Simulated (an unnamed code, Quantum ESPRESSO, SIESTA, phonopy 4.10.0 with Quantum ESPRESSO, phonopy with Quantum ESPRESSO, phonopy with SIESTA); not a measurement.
**CsSnH3 (Pm-3m): modes at Γ in several programs**

Is this structure of CsSnH3 (Pm-3m) stable at the zone centre, and do the programs agree?

Main program and level: Quantum ESPRESSO 7.5; DFT LDA, plane waves, GBRV ultrasoft pseudopotentials (first level).

The structure was built from a prototype and need not be the compound's stable phase.

## 1. Set-up

Symmetry: Pm-3m, No. 221, cubic system. The conventional cell has a = 4.520 Å, b = 4.520 Å, c = 4.520 Å, α = 90.00°, β = 90.00°, γ = 90.00°. Cs has 12 H at 3.20 Å nearest. Sn has 6 H at 2.26 Å nearest. Nearest to H lie 2 Sn at 2.26 Å and 4 Cs at 3.20 Å and 8 H at 3.20 Å. Farther neighbours are not listed.

## 2. A first look

A cheap run with smearing and empty bands tells whether the crystal has a gap, which sets the smearing width and the k meshes later on.

This step: DFT LDA, scalar-relativistic, plane waves, PAW; PAW set soft_1 (unnamed code).

Input file input.yaml:

```yaml
crystal:
  lattice:
    - [4.5202, 0.0, 0.0]
    - [0.0, 4.5202, 0.0]
    - [0.0, 0.0, 4.5202]
  atoms:
    - { symbol: Cs, position: [0.0, 0.0, 0.0] }
    - { symbol: Sn, position: [0.5, 0.5, 0.5] }
    - { symbol: H, position: [0.5, 0.5, 0.0] }
    - { symbol: H, position: [0.5, 0.0, 0.5] }
    - { symbol: H, position: [0.0, 0.5, 0.5] }
kpoints:
  mp_grid: { grid: [4, 4, 4] }
hamiltonian:
  xc: lda
  pseudopotentials: { kind: paw, paw: { folder: soft_1 }, xc_functional: pbe }
scf:
  occupations: { method: gaussian, width: 0.1 }
output:
  forces: true
  stress: true
  eigenvalues: true
```

Run with:

```bash
$ dft run input.yaml --threads 4 --pin off --max-ram 9216MiB --backend cpu --events-out ev --progress --plain --runs-dir out
```

Numbers of over 12 decimals in the logs are rounded to 6 here.

The program printed:

```text
Engine: dft, aarch64-unknown-linux-gnu
Pseudopotentials: kind: paw
Pseudopotential: Cs, paw, valence charge 9, recommended cutoff 420 eV (normal), soft_1/Cs.paw
Pseudopotential: Sn, paw, valence charge 14, recommended cutoff 420 eV (normal), soft_1/Sn.paw
Pseudopotential: H, paw, valence charge 1, recommended cutoff 420 eV (normal), soft_1/H.paw
Functional definition: SPW92
  exchange = slater_x
  correlation = pw_c
Crystal: 5 atoms, lattice volume = 92.358 Å³
Basis set: ecut = 420 eV, 1839 PW (Γ)
Bands: 18, of which v1, the nominal top of the filled ones, is band 13 counted from 1 (12 counted from 0)
Symmetry: 48 space group operations
Space group: Pm-3m (ITA 221), of the structure as read, at distance tolerance 4.5e-5 Å
k-points: 10 of 64
Non-local potential: Cs, projectors of the file, l = 0: 3, l = 1: 2, l = 2: 2, l = 3: 2
Non-local potential: Sn, projectors of the file, l = 0: 2, l = 1: 2, l = 2: 2, l = 3: 1
[...]
--- Forces (eV/Å), atoms counted from 1 ---
  atom   1  Cs    -0.00000000    -0.00000000    -0.00000000
  atom   2  Sn     0.00000000     0.00000000     0.00000000
  atom   3  H     -0.00000000     0.00000000     0.00000000
  atom   4  H     -0.00000000     0.00000000     0.00000000
  atom   5  H      0.00000000     0.00000000     0.00000000
  max |Σ_I F_I| component: 3.76e-29 eV/Å
--- Stress (GPa, compression-positive) ---
       -2.993706      -0.000000       0.000000
        0.000000      -2.993706       0.000000
       -0.000000       0.000000      -2.993706
  P = ⅓ Tr σ = -2.9937 GPa (-29.937 kbar)
--- Band table (eV; the first three rows and the last of 10) ---
  k-point 0: bands = [... 9 lower, -2.6500, 3.8973, 3.8973, 6.8609, 6.8609, 6.8609, 8.1378, 10.8121, ... 1 higher]
  k-point 1: bands = [... 9 lower, -1.6879, 2.6248, 4.0638, 6.6566, 6.6566, 6.8224, 9.6282, 10.4273, ... 1 higher]
  k-point 2: bands = [... 9 lower, -0.9240, 1.3161, 4.2592, 6.4444, 6.4444, 7.4941, 8.8001, 10.6978, ... 1 higher]
  k-point 9: bands = [... 9 lower, -0.2807, 1.5176, 1.5176, 1.5176, 10.8482, 10.8482, 10.8482, 12.7348, ... 1 higher]
[key lines of the parts left out:]
SCF converged after 7 iterations
Free energy (F): -11431.046120 eV
Fermi energy:    6.615456 eV
```

Wall time 1.1 s (4 threads of Arm Neoverse V1, shared host); peak memory 0.33 GiB; 2.2 s of CPU time.

Numbers from this step:

| Quantity | Value |
| --- | --- |
| pressure | -2.994 GPa |
| volume per atom | 18.47 Å³ |
| gap on the k-mesh | 0 eV |

No gap opens on this mesh, so smearing is kept; the start stands at -3.0 GPa.

## 3. Relaxing the cell, Quantum ESPRESSO LDA

A level has its own equilibrium cell, which is sought here; levels that aren't relaxed below take the first one's cell. Plane waves with GBRV ultrasoft potentials: the basis doesn't move with the atoms and converges with the cutoff.

This step: DFT LDA, plane waves, GBRV ultrasoft pseudopotentials (Quantum ESPRESSO 7.5).

Input file relax.py:

```python
import os
import numpy as np
from ase.io import read, write
from ase.calculators.espresso import Espresso, EspressoProfile
from ase.constraints import FixSymmetry
from ase.optimize import BFGS
from ase.filters import FrechetCellFilter

def calculator(label):
    return Espresso(profile=EspressoProfile(command='mpirun -n 4 pw.x -nk 4', pseudo_dir=os.path.abspath('pseudo')), directory=label,
                    pseudopotentials={'Cs': 'Cs.upf', 'Sn': 'Sn.upf', 'H': 'H.upf'}, kpts=(8, 8, 8),
                    input_data=dict(ecutwfc=54.0, ecutrho=324.0, occupations='smearing', smearing='fd', degauss=0.00735, conv_thr=1e-10,
                                    mixing_beta=0.7, electron_maxstep=200, tprnfor=True, tstress=True))

atoms = read('POSCAR')
atoms.set_constraint(FixSymmetry(atoms, symprec=1e-3))
atoms.calc = calculator('relax')
opt = BFGS(FrechetCellFilter(atoms), trajectory='relax.traj')
if not opt.run(fmax=0.002, steps=80):
    raise RuntimeError('relaxation not converged')
print('cell', atoms.cell.cellpar().round(4), 'volume per atom', round(atoms.get_volume() / len(atoms), 4))
```

Input file POSCAR:

```
Cs Sn H 
 1.0000000000000000
     4.5202000000000000    0.0000000000000000    0.0000000000000000
     0.0000000000000000    4.5202000000000000    0.0000000000000000
     0.0000000000000000    0.0000000000000000    4.5202000000000000
 Cs  Sn  H  
   1   1   3
Direct
  0.0000000000000000  0.0000000000000000  0.0000000000000000
  0.5000000000000000  0.5000000000000000  0.5000000000000000
  0.5000000000000000  0.5000000000000000  0.0000000000000000
  0.5000000000000000  0.0000000000000000  0.5000000000000000
  0.0000000000000000  0.5000000000000000  0.5000000000000000
```

Run with:

```bash
$ python relax.py
```

The program printed:

```text
[clock times left out]
Step          Energy          fmax
BFGS:    0    -3066.347771        0.434272
BFGS:    1    -3066.354875        0.424058
BFGS:    2    -3066.473143        0.059540
BFGS:    3    -3066.470673        0.008141
BFGS:    4    -3066.471382        0.000707
cell [ 4.3127  4.3127  4.3127 90.     90.     90.    ] volume per atom 16.0429
```

Step by step:

```csv
step,energy less that of the first step (eV),volume (Å³)
1,0.0000,92.36
2,-0.0071,92.01
3,-0.1254,81.61
4,-0.1229,80.03
5,-0.1236,80.21
```

```csv
"conventional cell, symmetrised",before,after,change
a (Å),4.520,4.313,-4.6 %
b (Å),4.520,4.313,-4.6 %
c (Å),4.520,4.313,-4.6 %
volume (Å³/atom),18.47,16.04,-13.1 %
```

The relaxed structure:

```
CELL_PARAMETERS angstrom
4.31272 0.00000 0.00000
0.00000 4.31272 0.00000
0.00000 0.00000 4.31272
ATOMIC_POSITIONS crystal
Cs 0.00000 0.00000 0.00000
Sn 0.50000 0.50000 0.50000
H 0.50000 0.50000 0.00000
H 0.50000 0.00000 0.50000
H 0.00000 0.50000 0.50000
```

Worked out from the results:

```yaml
volume_per_atom: 16.04 Å³
```

The cutoff is raised for this step, since the stress converges more slowly than the forces and a low one would shrink the cell.

## 4. Displaced cells, Quantum ESPRESSO LDA (own cell)

At the zone centre all cells move alike, so single atoms of the unit cell are moved, by 0.01 Å along the few directions that symmetry leaves unlike.

Input file forces.py:

```python
import os
import numpy as np
from ase.io import read, write
from ase.calculators.espresso import Espresso, EspressoProfile
from glob import glob

def calculator(label):
    return Espresso(profile=EspressoProfile(command='mpirun -n 4 pw.x -nk 4', pseudo_dir=os.path.abspath('pseudo')), directory=label,
                    pseudopotentials={'Cs': 'Cs.upf', 'Sn': 'Sn.upf', 'H': 'H.upf'}, kpts=(8, 8, 8),
                    input_data=dict(ecutwfc=40.0, ecutrho=240.0, occupations='smearing', smearing='fd', degauss=0.00735, conv_thr=1e-10,
                                    mixing_beta=0.7, electron_maxstep=200, tprnfor=True, tstress=False))

forces = []
for name in sorted(glob('POSCAR-*')):
    atoms = read(name, format='vasp')
    atoms.calc = calculator(name.replace('POSCAR', 'disp'))
    forces.append(atoms.get_forces())
    print(name, 'energy', round(atoms.get_potential_energy(), 6), 'eV  largest force', round(float(abs(forces[-1]).max()), 5), 'eV/A', flush=True)
np.save('forces.npy', np.array(forces))
```

Input file POSCAR:

```
Cs Sn H 
 1.0000000000000000
     4.3127158999999997    0.0000000000000000    0.0000000000000000
     0.0000000000000000    4.3127158999999997    0.0000000000000000
     0.0000000000000000    0.0000000000000000    4.3127158999999997
 Cs  Sn  H  
   1   1   3
Direct
  0.0000000000000000  0.0000000000000000  0.0000000000000000
  0.5000000000000000  0.5000000000000000  0.5000000000000000
  0.5000000000000000  0.5000000000000000  0.0000000000000000
  0.5000000000000000  0.0000000000000000  0.5000000000000000
  0.0000000000000000  0.5000000000000000  0.5000000000000000
```

Input file displace.py:

```python
import phonopy
from phonopy.interface.calculator import read_crystal_structure, write_supercells_with_displacements

cell, info = read_crystal_structure('POSCAR', interface_mode='vasp')
ph = phonopy.Phonopy(cell, supercell_matrix=[1, 1, 1], primitive_matrix='P')
ph.generate_displacements(distance=0.01)
write_supercells_with_displacements('vasp', ph.supercell, ph.supercells_with_displacements)
ph.save('phonopy_disp.yaml')
print(len(ph.supercells_with_displacements), 'displaced supercells of', len(ph.supercell), 'atoms')
```

Run with:

```bash
$ python displace.py
$ python forces.py
```

The program printed:

```text
POSCAR-001 energy -3066.346133 eV  largest force 0.02418 eV/A
POSCAR-002 energy -3066.346194 eV  largest force 0.042 eV/A
POSCAR-003 energy -3066.346339 eV  largest force 0.04249 eV/A
```

The largest force components lie between 0.024 and 0.042 eV/Å. The forces are taken at 40 Ry, well under the cutoff of the relaxation, so they carry a larger basis error.

## 5. From forces to phonons, Quantum ESPRESSO LDA (own cell)

Forces over shifts give the constants, symmetry fills in the rest, and the drift of the forces is removed so that the acoustic modes vanish at Γ.

Input file phonons.py:

```python
import numpy as np
import phonopy

ph = phonopy.load('phonopy_disp.yaml', produce_fc=False, is_nac=False)
f = np.load('forces.npy')
ph.forces = f - f.mean(axis=1, keepdims=True)
ph.produce_force_constants()
ph.symmetrize_force_constants()
ph.run_qpoints([[0, 0, 0]])
print('THz', np.round(ph.qpoints.frequencies[0], 3))
ph.set_irreps([0, 0, 0], degeneracy_tolerance=0.05)
ph.show_irreps()
```

Run with:

```bash
$ python phonons.py
```

The program printed:

```text
THz [-38.289 -38.289 -38.289  -0.     -0.     -0.      2.823   2.823   2.823
  19.248  19.248  19.248  19.253  19.253  19.253]

-------------------------------
  Irreducible representations
-------------------------------
q-point: [0. 0. 0.]
Point group: m-3m
Point group at q-point: m-3m

Original rotation matrices:

     1         2         3         4         5         6
 --------  --------  --------  --------  --------  --------
  1  0  0  -1  0  0   0 -1  0   0  1  0  -1  0  0   1  0  0
  0  1  0   0 -1  0   1  0  0  -1  0  0   0 -1  0   0  1  0
  0  0  1   0  0 -1   0  0  1   0  0 -1   0  0  1   0  0 -1

     7         8         9        10        11        12
 --------  --------  --------  --------  --------  --------
  0  1  0   0 -1  0   1  0  0  -1  0  0   0 -1  0   0  1  0
 -1  0  0   1  0  0   0 -1  0   0  1  0  -1  0  0   1  0  0
  0  0  1   0  0 -1   0  0 -1   0  0  1   0  0 -1   0  0  1

    13        14        15        16        17        18
 --------  --------  --------  --------  --------  --------
 -1  0  0   1  0  0   0  1  0   0 -1  0   0  0  1   0  0 -1
  0  1  0   0 -1  0   1  0  0  -1  0  0   1  0  0  -1  0  0
  0  0 -1   0  0  1   0  0 -1   0  0  1   0  1  0   0 -1  0

    19        20        21        22        23        24
 --------  --------  --------  --------  --------  --------
  0  0  1   0  0 -1   0  0  1   0  0 -1   0  0  1   0  0 -1
  0 -1  0   0  1  0  -1  0  0   1  0  0   0  1  0   0 -1  0
  1  0  0  -1  0  0   0 -1  0   0  1  0  -1  0  0   1  0  0

    25        26        27        28        29        30
 --------  --------  --------  --------  --------  --------
  0  0 -1   0  0  1   0  0 -1   0  0  1   0  0 -1   0  0  1
  1  0  0  -1  0  0   0 -1  0   0  1  0  -1  0  0   1  0  0
  0 -1  0   0  1  0  -1  0  0   1  0  0   0  1  0   0 -1  0

    31        32        33        34        35        36
 --------  --------  --------  --------  --------  --------
  0  0 -1   0  0  1   0  1  0   0 -1  0   1  0  0  -1  0  0
[...]
37        38        39        40        41        42
 --------  --------  --------  --------  --------  --------
[...]
43        44        45        46        47        48
 --------  --------  --------  --------  --------  --------
[...]
Transformation matrix:

 1.000  0.000  0.000
 0.000  1.000  0.000
 0.000  0.000  1.000

Rotation matrices after transformation matrix:

     E         i        C4        S4       C4^2       sgh
 --------  --------  --------  --------  --------  --------
[...]
C4        S4       C4^2       sgh       C2        sgd
 --------  --------  --------  --------  --------  --------
[...]
C4^2       sgh       C2        sgd       C3        S6
 --------  --------  --------  --------  --------  --------
[...]
C2        sgd       C3        S6        C4        S4
 --------  --------  --------  --------  --------  --------
[...]
C3        S6        C2        sgd       C3        S6
 --------  --------  --------  --------  --------  --------
[...]
C4        S4        C3        S6        C4        S4
 --------  --------  --------  --------  --------  --------
[...]
0  1  0   0 -1  0   0  0  1   0  0 -1   0  0  1   0  0 -1
  1  0  0  -1  0  0   1  0  0  -1  0  0   0 -1  0   0  1  0

    C3        S6        C2        sgd       C3        S6
 --------  --------  --------  --------  --------  --------
  0 -1  0   0  1  0  -1  0  0   1  0  0   0 -1  0   0  1  0
  0  0  1   0  0 -1   0  0  1   0  0 -1   0  0 -1   0  0  1
 -1  0  0   1  0  0   0  1  0   0 -1  0   1  0  0  -1  0  0

    C2        sgd       C3        S6        C4        S4
 --------  --------  --------  --------  --------  --------
 -1  0  0   1  0  0   0  1  0   0 -1  0   1  0  0  -1  0  0
  0  0 -1   0  0  1   0  0 -1   0  0  1   0  0 -1   0  0  1
  0 -1  0   0  1  0  -1  0  0   1  0  0   0  1  0   0 -1  0

Character table:

  1 ( -38.289): T1u
    ( 3,   0.0) ( 3, 180.0) ( 1,   0.0) ( 1, 180.0) ( 1, 180.0) ( 1,   0.0)
    ( 1,   0.0) ( 1, 180.0) ( 1, 180.0) ( 1,   0.0) ( 1, 180.0) ( 1,   0.0)
    ( 1, 180.0) ( 1,   0.0) ( 1, 180.0) ( 1,   0.0) ( 0,   0.0) ( 0,   0.0)
    ( 1, 180.0) ( 1,   0.0) ( 0,   0.0) ( 0,   0.0) ( 1,   0.0) ( 1, 180.0)
    ( 0,   0.0) ( 0,   0.0) ( 1, 180.0) ( 1,   0.0) ( 0,   0.0) ( 0,   0.0)
    ( 1,   0.0) ( 1, 180.0) ( 0,   0.0) ( 0,   0.0) ( 1,   0.0) ( 1, 180.0)
    ( 0,   0.0) ( 0,   0.0) ( 1, 180.0) ( 1,   0.0) ( 0,   0.0) ( 0,   0.0)
    ( 1, 180.0) ( 1,   0.0) ( 0,   0.0) ( 0,   0.0) ( 1,   0.0) ( 1, 180.0)

  4 (  -0.000): T1u
    ( 3,   0.0) ( 3, 180.0) ( 1,   0.0) ( 1, 180.0) ( 1, 180.0) ( 1,   0.0)
    ( 1,   0.0) ( 1, 180.0) ( 1, 180.0) ( 1,   0.0) ( 1, 180.0) ( 1,   0.0)
    ( 1, 180.0) ( 1,   0.0) ( 1, 180.0) ( 1,   0.0) ( 0,   0.0) ( 0,   0.0)
    ( 1, 180.0) ( 1,   0.0) ( 0,   0.0) ( 0,   0.0) ( 1,   0.0) ( 1, 180.0)
    ( 0,   0.0) ( 0,   0.0) ( 1, 180.0) ( 1,   0.0) ( 0,   0.0) ( 0,   0.0)
    ( 1,   0.0) ( 1, 180.0) ( 0,   0.0) ( 0,   0.0) ( 1,   0.0) ( 1, 180.0)
    ( 0,   0.0) ( 0,   0.0) ( 1, 180.0) ( 1,   0.0) ( 0,   0.0) ( 0,   0.0)
    ( 1, 180.0) ( 1,   0.0) ( 0,   0.0) ( 0,   0.0) ( 1,   0.0) ( 1, 180.0)

  7 (   2.823): T1u
[...]
10 (  19.248): Not found. Try adjusting tolerance value in IRREPS.
    ( 6,   0.0) ( 6, 180.0) ( 0,   0.0) ( 0,   0.0) ( 2, 180.0) ( 2,   0.0)
    ( 0,   0.0) ( 0,   0.0) ( 2, 180.0) ( 2,   0.0) ( 0,   0.0) ( 0,   0.0)
    ( 2, 180.0) ( 2,   0.0) ( 0,   0.0) ( 0,   0.0) ( 0,   0.0) ( 0,   0.0)
    ( 0,   0.0) ( 0,   0.0) ( 0,   0.0) ( 0,   0.0) ( 0,   0.0) ( 0,   0.0)
    ( 0,   0.0) ( 0,   0.0) ( 0,   0.0) ( 0,   0.0) ( 0,   0.0) ( 0,   0.0)
    ( 0,   0.0) ( 0,   0.0) ( 0,   0.0) ( 0,   0.0) ( 0,   0.0) ( 0,   0.0)
    ( 0,   0.0) ( 0,   0.0) ( 0,   0.0) ( 0,   0.0) ( 0,   0.0) ( 0,   0.0)
    ( 0,   0.0) ( 0,   0.0) ( 0,   0.0) ( 0,   0.0) ( 0,   0.0) ( 0,   0.0)
```

Numbers from this step:

```yaml
highest_optical_zone_centre_mode_no_lo_to_term: 642.2 cm⁻¹
lowest_optical_zone_centre_mode: -1277 cm⁻¹
```

No LO-TO term; unit eigenvectors of the mass-weighted matrix. Modes at Γ, with each element's share of the kinetic energy (negative means imaginary):

```csv
mode,frequency (cm⁻¹),Cs %,Sn %,H %
1,-1277.2,0,0,100
2,-1277.2,0,0,100
3,-1277.2,0,0,100
4,0.0,52,47,1
5,0.0,52,47,1
6,0.0,52,47,1
7,94.2,48,52,0
8,94.2,48,52,0
9,94.2,48,52,0
10,642.1,0,0,100
11,642.1,0,0,100
12,642.1,0,0,100
13,642.2,0,1,99
14,642.2,0,1,99
15,642.2,0,1,99
```

Displacements in mode 2 (-1277.2 cm⁻¹), the largest set to 1:
```
Cs1  0.00  0.00  0.00
Sn2  0.00  0.00 -0.01
H3   0.00  0.01  1.00
H4   0.00 -0.31 -0.03
H5   0.00  0.01 -0.03
```

Displacements in mode 13 (642.2 cm⁻¹), the largest set to 1:
```
Cs1  0.00  0.00  0.00
Sn2  0.00  0.00 -0.01
H3   0.00 -0.05  0.04
H4   0.00  0.00  1.00
H5   0.00 -0.05  1.00
```

The lowest optical mode at Γ is imaginary, 1277i cm⁻¹.

## 6. The level's own cell, SIESTA LDA DZP

A level has its own equilibrium cell, which is sought here; levels that aren't relaxed below take the first one's cell. Strictly confined atomic orbitals (DZP) keep the basis small; forces then carry an error of the basis and a ripple from the real-space grid.

This step: DFT LDA, numerical atomic orbitals (DZP), PseudoDojo norm-conserving pseudopotentials converted to PSML (SIESTA 5.4.2).

Input file relax.py:

```python
import os
import numpy as np
from ase.io import read, write
from ase.units import Rydberg
from ase.calculators.siesta import Siesta
from ase.calculators.siesta.parameters import Species
from ase.constraints import FixSymmetry
from ase.optimize import BFGS
from ase.filters import FrechetCellFilter

def calculator(label):
    return Siesta(label='siesta', directory=label, command='mpirun -n 4 siesta < PREFIX.fdf > PREFIX.out', xc='PW92', basis_set='DZP',
                  energy_shift=0.02 * Rydberg, mesh_cutoff=800 * Rydberg, spin='non-polarized', pseudo_path=os.path.abspath('pseudo'), symlink_pseudos=True,
                  species=[Species(symbol=e, basis_set='DZP', pseudopotential=e + '.psml') for e in ['Cs', 'Sn', 'H']],
                  fdf_arguments={'kgrid.MonkhorstPack': ['8 0 0 0.0', '0 8 0 0.0', '0 0 8 0.0'], 'SCF.DM.Tolerance': 1e-6, 'MaxSCFIterations': 200, 'SCF.MustConverge': True,
                                 'ElectronicTemperature': '0.1 eV', 'SCF.Mixer.Weight': 0.2, 'SCF.Mixer.History': 8, 'Diag.ParallelOverK': True,
                                 'Grid.CellSampling': ['0.5 0.5 0.0', '0.5 0.0 0.5', '0.0 0.5 0.5']})

atoms = read('POSCAR')
atoms.set_constraint(FixSymmetry(atoms, symprec=1e-3))
atoms.calc = calculator('relax')
opt = BFGS(FrechetCellFilter(atoms), trajectory='relax.traj')
if not opt.run(fmax=0.002, steps=80):
    raise RuntimeError('relaxation not converged')
print('cell', atoms.cell.cellpar().round(4), 'volume per atom', round(atoms.get_volume() / len(atoms), 4))
```

POSCAR is that of step 4.

Run with:

```bash
$ python relax.py
```

The program printed:

```text
[clock times left out]
Step          Energy          fmax
BFGS:    0    -2819.737610        0.080851
BFGS:    1    -2819.737888        0.078715
BFGS:    2    -2819.742538        0.007764
BFGS:    3    -2819.742576        0.000482
cell [ 4.2784  4.2784  4.2784 90.     90.     90.    ] volume per atom 15.6634
```

Hardware: 4 MPI ranks.

The steps of the relaxation:

```csv
step,energy less that of the first step (eV),volume (Å³)
1,0.0000,80.21
2,-0.0003,80.16
3,-0.0049,78.14
4,-0.0050,78.32
```

```csv
"conventional cell, symmetrised",before,after,change
a (Å),4.313,4.278,-0.8 %
b (Å),4.313,4.278,-0.8 %
c (Å),4.313,4.278,-0.8 %
volume (Å³/atom),16.04,15.66,-2.4 %
```

Final coordinates:

```cif
data_structure
_symmetry_space_group_name_H-M 'P 1'
_symmetry_Int_Tables_number 1
_cell_length_a 4.2784
_cell_length_b 4.2784
_cell_length_c 4.2784
_cell_angle_alpha 90.000
_cell_angle_beta 90.000
_cell_angle_gamma 90.000
_cell_volume 78.32
loop_
_atom_site_label
_atom_site_type_symbol
_atom_site_fract_x
_atom_site_fract_y
_atom_site_fract_z
_atom_site_occupancy
Cs1 Cs 0.00000 0.00000 0.00000 1
Sn2 Sn 0.50000 0.50000 0.50000 1
H3 H 0.50000 0.50000 0.00000 1
H4 H 0.50000 0.00000 0.50000 1
H5 H 0.00000 0.50000 0.50000 1
```

Worked out from the results:

| Quantity | Value |
| --- | --- |
| volume per atom | 15.66 Å³ |

Its volume is 2.4 % below that of the first level.

(Part 1 of 2 ends here.)

[Host names and launcher messages were left out of these logs when they were recorded.]

[Logs are printed without paths, hosts, clocks, repeated set-up lines and the standing remarks that a program may print on its own settings, such as how far it seeks lower states.]

[Hosts, paths, dates, database ids (printed as entryN), source tags and the programs' standing remarks are cut or masked in the printed files.]
